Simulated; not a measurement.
## Simulated STM of V(100)-(3x1)-As, hollow site

Wanted: filled- and empty-state images of V(100)-(3x1)-As, hollow site.

Calculated with an electronic-structure code; plane-wave DFT, LDA, built-in PAW, in the first sound run; inputs show where later runs differ.

### Step 1. Set-up

The cell holds 16 atoms: 15 V and 1 As. Its edges and angles: a = 9.060 Å, b = 3.020 Å, c = 24.810 Å, α = 90.0°, β = 90.0°, γ = 90.0°. Vacuum lies along c.

### Step 2. Relaxing the slab

The structure is relaxed first, because levels and dipoles at a surface follow the positions of the outer atoms.

Input file input.yaml:

```yaml
crystal:
  lattice:
    - [9.06, 0.0, 0.0]
    - [0.0, 3.02, 0.0]
    - [0.0, 0.0, 24.8103491181]
  atoms:
    - { symbol: V, position: [0.0, 0.0, 0.3425989679] }
    - { symbol: V, position: [0.33333333, 0.0, 0.3425989679] }
    - { symbol: V, position: [0.66666667, 0.0, 0.3425989679] }
    - { symbol: V, position: [0.16666667, 0.5, 0.4034606669] }
    - { symbol: V, position: [0.5, 0.5, 0.4034606669] }
    - { symbol: V, position: [0.83333333, 0.5, 0.4034606669] }
    - { symbol: V, position: [0.0, 0.0, 0.4643223658] }
    - { symbol: V, position: [0.33333333, 0.0, 0.4643223658] }
    - { symbol: V, position: [0.66666667, 0.0, 0.4643223658] }
    - { symbol: V, position: [0.16666667, 0.5, 0.5251840648] }
    - { symbol: V, position: [0.5, 0.5, 0.5251840648] }
    - { symbol: V, position: [0.83333333, 0.5, 0.5251840648] }
    - { symbol: V, position: [0.0, 0.0, 0.5860457638] }
    - { symbol: V, position: [0.33333333, 0.0, 0.5860457638] }
    - { symbol: V, position: [0.66666667, 0.0, 0.5860457638] }
    - { symbol: As, position: [0.1666666667, 0.5, 0.6574010321] }
kpoints:
  mp_grid: { grid: [3, 9, 1] }
hamiltonian:
  xc: lda
scf:
  occupations: { method: fermi_dirac, width: 0.1 }
  convergence: { dr2_threshold: 1.0e-08 }
efield:
  axis: 3
  dipole_correction: true
  ramp_position: 0.97
  ramp_width: 0.06
relax:
  f_tol: 0.015
  max_steps: 90
  constraints: [{ sites: [0, 1, 2, 3, 4, 5] }]
output:
  write_potential: true
  write_density: true
  volumetric_format: npy
```

On the command line:

```console
dft run input.yaml --threads 4 --pin off --max-ram 12288MiB --backend cpu --events-out ev --progress --plain --runs-dir out
```

Numbers of over 12 decimals in the logs are rounded to 6 here.

Output:

```text
Engine: dft, aarch64-unknown-linux-gnu
Pseudopotentials: kind: paw
Pseudopotential: V, paw, valence charge 13, recommended cutoff 420 eV (normal), V.paw
Pseudopotential: As, paw, valence charge 15, recommended cutoff 420 eV (normal), As.paw
Functional definition: SPW92
  exchange = slater_x
  correlation = pw_c
Crystal: 16 atoms, lattice volume = 678.841 Å³
Basis set: ecut = 420 eV, 13203 PW (Γ)
Bands: 126, of which v1, the nominal top of the filled ones, is band 105 counted from 1 (104 counted from 0)
Symmetry: 4 space group operations
Space group: Pmm2 (ITA 25), of the structure as read, at distance tolerance 8.8e-5 Å
k-points: 10 of 27
Non-local potential: V, projectors of the file, l = 0: 3, l = 1: 2, l = 2: 3, l = 3: 1
Non-local potential: As, projectors of the file, l = 0: 2, l = 1: 2, l = 2: 3, l = 3: 1
PAW form: soft (Blöchl's): semilocal exchange-correlation on the pseudo side does not see the compensation charge
PAW frozen core: V, regenerated for the run's functional, and the local potential with it (the file was generated under x = pbe(κ = 0.804, μ = 0.219515), c = pbe(β = 0.066725))
PAW frozen core: As, regenerated for the run's functional, and the local potential with it (the file was generated under x = pbe(κ = 0.804, μ = 0.219515), c = pbe(β = 0.066725))
PAW one-centre angular grid: V, 590 points (default); XC on 64 Gauss nodes
PAW one-centre angular grid: As, 590 points (default); XC on 64 Gauss nodes
Initial density: superposition of atomic densities (neutral atoms: chi_scale 0, normalization atom), corrected by the library's trained network
Initial wavefunctions: pseudopotential atomic-orbital guess
Functional: x = slater, c = lda
SCF iter   1: F=—  HF=-47670.860893 eV  |F-HF|=—  |Δ(HF+E_count)|=         —  Δρ=7.88e-3  dr2=4.85e-1  ethr=1.77e-3  p=-0.096 e·Å  D=-2.55e-2 V/Å  ΔV_dip=0.63 eV  dr2_dipole=9.99e-4  V_vac-E_F(+/−)=4.82/4.19 eV  ⟨swp⟩=10.1  Hψ=5659  notcnv=0
efield: sawtooth ramp at fractional position 0.9700 (set: `efield.ramp_position`, or a place that a band, a saddle search or an elastic batch's reference lends), width 0.0600; the density the first Hamiltonian is built on has a dipole p = -0.096 e·Å; the dipole correction subtracts the counter field D = -2.55e-2 V/Å, which shifts the + side's vacuum level by +0.63 eV against the − side's; the planar-averaged density in the ramp window peaks in size at 4.0e-5 e/Å³
preconditioner: auto → LDOS  [metal: Δε(μ)=0.002 eV  Ē_g=2.717 eV  σ=0.100 eV  W_gap=0.01  n_scr=116 (ndim 8)  ℏωp=12.7 eV  f_vac=0.585  D(μ)=24.16/eV (n_scr^D=192)  β→1.0]
SCF iter   2: F=—  HF=-47670.835877 eV  |F-HF|=—  |Δ(HF+E_count)|=   2.50e-2  Δρ=5.52e-3  dr2=2.23e-1  ethr=2.31e-4  p=-0.099 e·Å  D=-2.65e-2 V/Å  ΔV_dip=0.66 eV  dr2_dipole=6.51e-3  V_vac-E_F(+/−)=4.71/4.06 eV  ⟨swp⟩=3.4  Hψ=3068  notcnv=0
SCF iter   3: F=—  HF=-47670.801466 eV  |F-HF|=—  |Δ(HF+E_count)|=   3.44e-2  Δρ=1.75e-3  dr2=2.68e-2  ethr=1.06e-4  p=-0.102 e·Å  D=-2.73e-2 V/Å  ΔV_dip=0.68 eV  dr2_dipole=1.47e-3  V_vac-E_F(+/−)=4.74/4.07 eV  ⟨swp⟩=2.5  Hψ=2183  notcnv=0
SCF iter   4: F=—  HF=-47670.799195 eV  |F-HF|=—  |Δ(HF+E_count)|=   2.27e-3  Δρ=3.08e-4  dr2=1.14e-3  ethr=1.28e-5  p=-0.101 e·Å  D=-2.70e-2 V/Å  ΔV_dip=0.67 eV  dr2_dipole=1.79e-4  V_vac-E_F(+/−)=4.74/4.07 eV  ⟨swp⟩=2.0  Hψ=1690  notcnv=0
SCF iter   5: F=—  HF=-47670.799214 eV  |F-HF|=—  |Δ(HF+E_count)|=   1.89e-5  Δρ=1.83e-4  dr2=3.18e-4  ethr=5.42e-7  p=-0.101 e·Å  D=-2.68e-2 V/Å  ΔV_dip=0.67 eV  dr2_dipole=1.73e-5  V_vac-E_F(+/−)=4.74/4.07 eV  ⟨swp⟩=3.0  Hψ=1924  notcnv=0
SCF iter   6: F=—  HF=-47670.799228 eV  |F-HF|=—  |Δ(HF+E_count)|=   1.39e-5  Δρ=5.69e-5  dr2=3.72e-5  ethr=1.52e-7  p=-0.100 e·Å  D=-2.67e-2 V/Å  ΔV_dip=0.66 eV  dr2_dipole=5.22e-6  V_vac-E_F(+/−)=4.74/4.08 eV  ⟨swp⟩=2.1  Hψ=1717  notcnv=0
SCF iter   7: F=—  HF=-47670.799201 eV  |F-HF|=—  |Δ(HF+E_count)|=   2.62e-5  Δρ=1.80e-5  dr2=4.24e-6  ethr=1.77e-8  p=-0.100 e·Å  D=-2.66e-2 V/Å  ΔV_dip=0.66 eV  dr2_dipole=7.60e-7  V_vac-E_F(+/−)=4.74/4.08 eV  ⟨swp⟩=2.3  Hψ=1723  notcnv=0
SCF iter   8: F=—  HF=-47670.799453 eV  |F-HF|=—  |Δ(HF+E_count)|=   2.52e-4  Δρ=5.21e-6  dr2=5.49e-7  ethr=2.02e-9  p=-0.099 e·Å  D=-2.65e-2 V/Å  ΔV_dip=0.66 eV  dr2_dipole=1.08e-8  V_vac-E_F(+/−)=4.74/4.08 eV  ⟨swp⟩=2.9  Hψ=1917  notcnv=0
SCF iter   9: F=—  HF=-47670.799453 eV  |F-HF|=—  |Δ(HF+E_count)|=   9.09e-8  Δρ=3.64e-6  dr2=1.43e-7  ethr=2.62e-10  p=-0.099 e·Å  D=-2.64e-2 V/Å  ΔV_dip=0.66 eV  dr2_dipole=9.20e-10  V_vac-E_F(+/−)=4.74/4.08 eV  ⟨swp⟩=2.8  Hψ=2008  notcnv=0
SCF iter  10: F=—  HF=-47670.799453 eV  |F-HF|=—  |Δ(HF+E_count)|=   3.69e-9  Δρ=1.16e-6  dr2=1.30e-8  ethr=6.81e-11  p=-0.099 e·Å  D=-2.64e-2 V/Å  ΔV_dip=0.65 eV  dr2_dipole=6.78e-10  V_vac-E_F(+/−)=4.74/4.08 eV  ⟨swp⟩=2.3  Hψ=1812  notcnv=0
SCF iter  11: F=-47670.799453 eV  HF=-47670.799453 eV  |F-HF|=2.04e-10  |Δ(HF+E_count)|=   1.16e-8  Δρ=3.70e-7  dr2=1.44e-9  ethr=4.76e-12  p=-0.099 e·Å  D=-2.64e-2 V/Å  ΔV_dip=0.65 eV  dr2_dipole=1.49e-11  V_vac-E_F(+/−)=4.74/4.08 eV  ⟨swp⟩=9.9  Hψ=7629  notcnv=0
SCF 1 converged in 11 iterations: F = -47670.799453 eV  dr2 = 1.44e-9
  greatest PAW one-centre occupation: 1.000 electrons in one spin orbital (limit 2), on the V atom at site 11 (counted from 0), in its partial waves of l = 0
relax step   1: F+E_penalty+E_count = -47670.79945331 eV  Δ(F+E_penalty+E_count) = +0.000e0 eV  max|allowed force component| = 2.613e0 eV/Å  Δτ_max = 0.0000 Å  (11 SCF iters, accepted)
Initial density: handed on by an earlier stage of this run
Initial wavefunctions: those handed on with the density
iter 1 solved again at ethr=1.72e-3 eV; its pass at ethr=3.10e-3 eV (dr2=3.62e0 eV) is discarded
SCF iter   1: F=—  HF=-47671.637086 eV  |F-HF|=—  |Δ(HF+E_count)|=         —  Δρ=1.01e-2  dr2=3.66e0  ethr=1.72e-3  p=-0.099 e·Å  D=-2.64e-2 V/Å  ΔV_dip=0.65 eV  dr2_dipole=6.20e-1  V_vac-E_F(+/−)=4.78/4.12 eV  ⟨swp⟩=1.0  Hψ=4361  notcnv=0
efield: sawtooth ramp at fractional position 0.9700 (set: `efield.ramp_position`, or a place that a band, a saddle search or an elastic batch's reference lends), width 0.0600; the density the first Hamiltonian is built on has a dipole p = -0.099 e·Å; the dipole correction subtracts the counter field D = -2.64e-2 V/Å, which shifts the + side's vacuum level by +0.65 eV against the − side's; the planar-averaged density in the ramp window peaks in size at 6.9e-6 e/Å³
preconditioner: auto → LDOS  [metal: Δε(μ)=0.008 eV  Ē_g=2.763 eV  σ=0.100 eV  W_gap=0.02  n_scr=116 (ndim 8)  ℏωp=12.7 eV  f_vac=0.590  D(μ)=23.18/eV (n_scr^D=170)  β→1.0]
[...]
relax step   6: F+E_penalty+E_count = -47672.75946171 eV  Δ(F+E_penalty+E_count) = -4.769e-2 eV  max|allowed force component| = 2.228e-1 eV/Å  Δτ_max = 0.1212 Å  (11 SCF iters, accepted)
[...]
relax step   7: F+E_penalty+E_count = -47672.76379120 eV  Δ(F+E_penalty+E_count) = -4.329e-3 eV  max|allowed force component| = 2.114e-2 eV/Å  Δτ_max = 0.0368 Å  (9 SCF iters, accepted)
SCF iter   1: F=—  HF=-47672.763919 eV  |F-HF|=—  |Δ(HF+E_count)|=         —  Δρ=4.58e-4  dr2=5.75e-3  ethr=9.09e-6  p=-0.088 e·Å  D=-2.34e-2 V/Å  ΔV_dip=0.58 eV  dr2_dipole=1.00e-4  V_vac-E_F(+/−)=4.66/4.08 eV  ⟨swp⟩=2.0  Hψ=1925  notcnv=0
efield: sawtooth ramp at fractional position 0.9700 (set: `efield.ramp_position`, or a place that a band, a saddle search or an elastic batch's reference lends), width 0.0600; the density the first Hamiltonian is built on has a dipole p = -0.088 e·Å; the dipole correction subtracts the counter field D = -2.34e-2 V/Å, which shifts the + side's vacuum level by +0.58 eV against the − side's; the planar-averaged density in the ramp window peaks in size at 1.4e-6 e/Å³
preconditioner: auto → LDOS  [metal: Δε(μ)=0.019 eV  Ē_g=2.936 eV  σ=0.100 eV  W_gap=0.05  n_scr=116 (ndim 8)  ℏωp=12.7 eV  f_vac=0.610  D(μ)=20.95/eV (n_scr^D=146)  β→1.0]
SCF iter   2: F=—  HF=-47672.763667 eV  |F-HF|=—  |Δ(HF+E_count)|=   2.52e-4  Δρ=1.80e-4  dr2=6.45e-4  ethr=2.74e-6  p=-0.089 e·Å  D=-2.36e-2 V/Å  ΔV_dip=0.59 eV  dr2_dipole=1.01e-5  V_vac-E_F(+/−)=4.67/4.08 eV  ⟨swp⟩=1.7  Hψ=1574  notcnv=0
SCF iter   3: F=—  HF=-47672.763657 eV  |F-HF|=—  |Δ(HF+E_count)|=   1.01e-5  Δρ=6.61e-5  dr2=8.10e-5  ethr=3.07e-7  p=-0.088 e·Å  D=-2.34e-2 V/Å  ΔV_dip=0.58 eV  dr2_dipole=3.15e-6  V_vac-E_F(+/−)=4.66/4.08 eV  ⟨swp⟩=3.0  Hψ=2042  notcnv=0
SCF iter   4: F=—  HF=-47672.763625 eV  |F-HF|=—  |Δ(HF+E_count)|=   3.19e-5  Δρ=1.51e-5  dr2=2.60e-6  ethr=3.86e-8  p=-0.088 e·Å  D=-2.35e-2 V/Å  ΔV_dip=0.58 eV  dr2_dipole=2.62e-8  V_vac-E_F(+/−)=4.66/4.08 eV  ⟨swp⟩=2.6  Hψ=2018  notcnv=0
SCF iter   5: F=—  HF=-47672.763881 eV  |F-HF|=—  |Δ(HF+E_count)|=   2.56e-4  Δρ=3.95e-6  dr2=1.18e-7  ethr=1.24e-9  p=-0.088 e·Å  D=-2.35e-2 V/Å  ΔV_dip=0.58 eV  dr2_dipole=8.31e-11  V_vac-E_F(+/−)=4.66/4.08 eV  ⟨swp⟩=2.3  Hψ=1874  notcnv=0
SCF iter   6: F=—  HF=-47672.763881 eV  |F-HF|=—  |Δ(HF+E_count)|=   5.24e-7  Δρ=1.22e-6  dr2=1.41e-8  ethr=4.76e-12  p=-0.088 e·Å  D=-2.34e-2 V/Å  ΔV_dip=0.58 eV  dr2_dipole=1.89e-11  V_vac-E_F(+/−)=4.66/4.08 eV  ⟨swp⟩=10.8  Hψ=8971  notcnv=0
SCF iter   7: F=-47672.763881 eV  HF=-47672.763881 eV  |F-HF|=1.82e-9  |Δ(HF+E_count)|=   5.77e-8  Δρ=3.64e-7  dr2=1.29e-9  ethr=4.76e-12  p=-0.088 e·Å  D=-2.34e-2 V/Å  ΔV_dip=0.58 eV  dr2_dipole=4.97e-11  V_vac-E_F(+/−)=4.66/4.08 eV  ⟨swp⟩=9.3  Hψ=7331  notcnv=0
SCF 8 converged in 7 iterations: F = -47672.763881 eV  dr2 = 1.29e-9
relax step   8: F+E_penalty+E_count = -47672.76388150 eV  Δ(F+E_penalty+E_count) = -9.030e-5 eV  max|allowed force component| = 6.174e-3 eV/Å  Δτ_max = 0.0030 Å  (7 SCF iters, accepted)
NSCF: frozen V_eff on 10 k-points
the band table was solved once a step of the walk had ended and its energy, with any forces and stress, was formed, with the checks that follow a solve (5466 applications of the Hamiltonian). They found nothing against the state; the energy, forces and stress were not computed again (output.eigenvalues in the input reference)
WARN: The output density's exchange-correlation potential varies sharply where the density is thin. Do not read a vacuum level from v_tot or v_xc, or from such a field of the output density. On a cell that repeats whose density bears no net charge and no dipole along the vacuum's axis use v_es (v_loc + v_h of the components); under efield.dipole_correction with no amplitude use v_es + v_field, which holds any externa [...]
SCF converged after 7 iterations
Free energy (F): -47672.763881 eV
Harris-Foulkes:  -47672.763881 eV  (|F-HF|=1.82e-9)
Internal energy: -47672.061183 eV  (E = F + TS)
E sigma→0 (E₀):  -47672.412532 eV
Entropy (-TS):   -0.702698 eV (-43.919 meV/atom)
Fermi energy:    2.344648 eV
Dipole field:    D = -0.023442 V/Å  (p = -0.087942 e·Å, saw-weighted, corrected)
Work function:   Φ+ = 4.6610 eV   Φ− = 4.0794 eV
Levels:          The Fermi level and band energies are counted from a zero that moves with the ramp; work functions are not
--- Per-component energies (eV) ---
  E_band       = -5269.988460
  E_kinetic    = 5137.332423
  E_local      = -304389.242882  (includes V_loc(G=0)·N_el)
  E_nonlocal   = -1266.286744
  E_hartree    = 150274.981099
  E_xc         = -2009.500345
  E_vxc        = -2540.375438  (∫ρ·V_xc dr)
  E_paw        = -17681.355396  (= ΣΔE_a)
  E_vpaw       = -2757.750318  (= ΣTr[D̂ρ^β])
  E_aug_tail   = 0.003743  (compensation charges beyond the density's cutoff)
  E_efield     = 0.001031  (sawtooth field / dipole correction)
  E_vefield    = -3.627524  (∫n·V_field dr)
  E_ewald      = 122254.738412
  E_core_change = 7.267477  (= ΣΔE_core)
  E_smearing   = -0.702698  (= −TS)
  E_closure    = 0.000000  (closes the sum)
  Σ components = -47672.763881   (vs F -47672.763881, Δ=0.00e0)
--- Forces (eV/Å), atoms counted from 1 ---
  atom   1  V     -0.05113858     0.00000000     1.73854124
  atom   2  V      0.05113858     0.00000000     1.73854124
  atom   3  V      0.00000000     0.00000000     1.75586489
  atom   4  V      0.00000000     0.00000000    -1.69393200
  atom   5  V     -0.10640787     0.00000000    -1.77013242
  atom   6  V      0.10640787     0.00000000    -1.77013242
  atom   7  V     -0.00069935     0.00000000     0.00059965
  atom   8  V      0.00069935     0.00000000     0.00059965
  atom   9  V      0.00000000     0.00000000     0.00209356
  atom  10  V      0.00000000     0.00000000     0.00617354
  atom  11  V      0.00166481     0.00000000    -0.00249731
  atom  12  V     -0.00166481     0.00000000    -0.00249731
  atom  13  V      0.00459048     0.00000000    -0.00160318
  atom  14  V     -0.00459048     0.00000000    -0.00160318
  atom  15  V      0.00000000     0.00000000     0.00083635
  atom  16  As     0.00000000     0.00000000    -0.00112048
  max |Σ_I F_I| component: 2.68e-4 eV/Å
--- Band table (eV; the first three rows and the last of 10) ---
  k-point 0: bands = [... 101 lower, 2.3674, 2.4125, 2.4268, 2.5595, 2.5875, 2.6051, 2.7534, 2.7541, ... 17 higher]
  k-point 1: bands = [... 101 lower, 2.2402, 2.2728, 2.3279, 2.3363, 2.4602, 2.4805, 2.6082, 2.6374, ... 17 higher]
  k-point 2: bands = [... 101 lower, 1.8878, 1.8924, 2.0529, 2.1093, 2.3573, 2.4451, 2.5938, 2.5978, ... 17 higher]
  k-point 9: bands = [... 101 lower, 2.0720, 2.0855, 2.1114, 2.2592, 2.3336, 2.5526, 2.6124, 2.7187, ... 17 higher]
--- Relaxed structure (8 steps of the walk, 8 accepted, 0 SCFs on fresh bases) ---
  F+E_penalty+E_count = -47672.76388150 eV   max|allowed force component| = 6.174e-3 eV/Å
  atoms:
    - { symbol: V, position: [1.666666665789407e-9, 0.0, 0.3425989679] }
    - { symbol: V, position: [0.333333, 0.0, 0.3425989679] }
    - { symbol: V, position: [0.666667, 0.0, 0.3425989679] }
    - { symbol: V, position: [0.166667, 0.500000, 0.403461] }
    - { symbol: V, position: [0.500000, 0.500000, 0.403461] }
    - { symbol: V, position: [0.833333, 0.500000, 0.403461] }
    - { symbol: V, position: [-1.8595873961675027e-5, 0.0, 0.459250] }
    - { symbol: V, position: [0.333352, 0.0, 0.459250] }
    - { symbol: V, position: [0.666667, 0.0, 0.459009] }
    - { symbol: V, position: [0.166667, 0.500000, 0.517461] }
    - { symbol: V, position: [0.501536, 0.500000, 0.518372] }
    - { symbol: V, position: [0.831798, 0.500000, 0.518372] }
    - { symbol: V, position: [-0.0065602, 0.0, 0.572258] }
    - { symbol: V, position: [0.339894, 0.0, 0.572258] }
    - { symbol: V, position: [0.666667, 0.0, 0.565916] }
    - { symbol: As, position: [0.166667, 0.500000, 0.621003] }
```

The job ended after 3.6 min (4 threads of Arm Neoverse V2, shared host; peak memory 2 GiB; 14 min of CPU time).

This run has no spin polarisation, although V can carry a moment.

Relaxation path:

| step | energy less that of the first step (eV) | largest force component (eV/Å) |
| --- | --- | --- |
| 1 | 0.0000 | 2.6125 |
| 2 | -0.7350 | 2.3216 |
| 3 | -1.2882 | 1.6214 |
| 4 | -1.6503 | 0.6905 |
| 5 | -1.9123 | 0.3008 |
| 6 | -1.9600 | 0.2228 |
| 7 | -1.9643 | 0.0211 |
| 8 | -1.9644 | 0.0062 |

Forces are held to the 4 operations that the run works with; a distortion that breaks them can't arise in this run.

The atoms that moved most (Å):

| atom | dx | dy | dz | length |
| --- | --- | --- | --- | --- |
| As16 | 0.000 | 0.000 | -0.903 | 0.903 |
| V15 | 0.000 | 0.000 | -0.499 | 0.499 |
| V14 | 0.059 | 0.000 | -0.342 | 0.347 |
| V13 | -0.059 | 0.000 | -0.342 | 0.347 |
| V10 | 0.000 | 0.000 | -0.192 | 0.192 |
| V11 | 0.014 | 0.000 | -0.169 | 0.170 |
| V12 | -0.014 | 0.000 | -0.169 | 0.170 |
| V9 | 0.000 | 0.000 | -0.132 | 0.132 |

Final coordinates:

```cif
data_structure
_symmetry_space_group_name_H-M 'P 1'
_symmetry_Int_Tables_number 1
_cell_length_a 9.0600
_cell_length_b 3.0200
_cell_length_c 24.8103
_cell_angle_alpha 90.000
_cell_angle_beta 90.000
_cell_angle_gamma 90.000
_cell_volume 678.84
loop_
_atom_site_label
_atom_site_type_symbol
_atom_site_fract_x
_atom_site_fract_y
_atom_site_fract_z
_atom_site_occupancy
V1 V 0.00000 0.00000 0.34260 1
V2 V 0.33333 0.00000 0.34260 1
V3 V 0.66667 0.00000 0.34260 1
V4 V 0.16667 0.50000 0.40346 1
V5 V 0.50000 0.50000 0.40346 1
V6 V 0.83333 0.50000 0.40346 1
V7 V 0.99998 0.00000 0.45925 1
V8 V 0.33335 0.00000 0.45925 1
V9 V 0.66667 0.00000 0.45901 1
V10 V 0.16667 0.50000 0.51746 1
V11 V 0.50154 0.50000 0.51837 1
V12 V 0.83180 0.50000 0.51837 1
V13 V 0.99344 0.00000 0.57226 1
V14 V 0.33989 0.00000 0.57226 1
V15 V 0.66667 0.00000 0.56592 1
As16 As 0.16667 0.50000 0.62100 1
```

This step gave:

```yaml
energy_at_zero_smearing: -47672.4125 eV
work_function_upper_face: 4.661 eV
work_function_lower_face: 4.079 eV
dipole_along_the_normal: -0.08794 e·Å
step_between_the_vacuum_levels: 0.5816 eV
```

The relaxation took 8 steps and lowered the energy by 2.0 eV; the largest force on the free atoms ends at 0.0062 eV/Å.

The work function of the upper face is 4.66 eV.

(Continued in part 2 of 4.)

[Logs are printed without paths, hosts, clocks, repeated set-up lines and the standing remarks that a program may print on its own settings, such as how far it seeks lower states.]

[Hosts, paths, dates, database ids (printed as entryN), source tags and the programs' standing remarks are cut or masked in the printed files.]
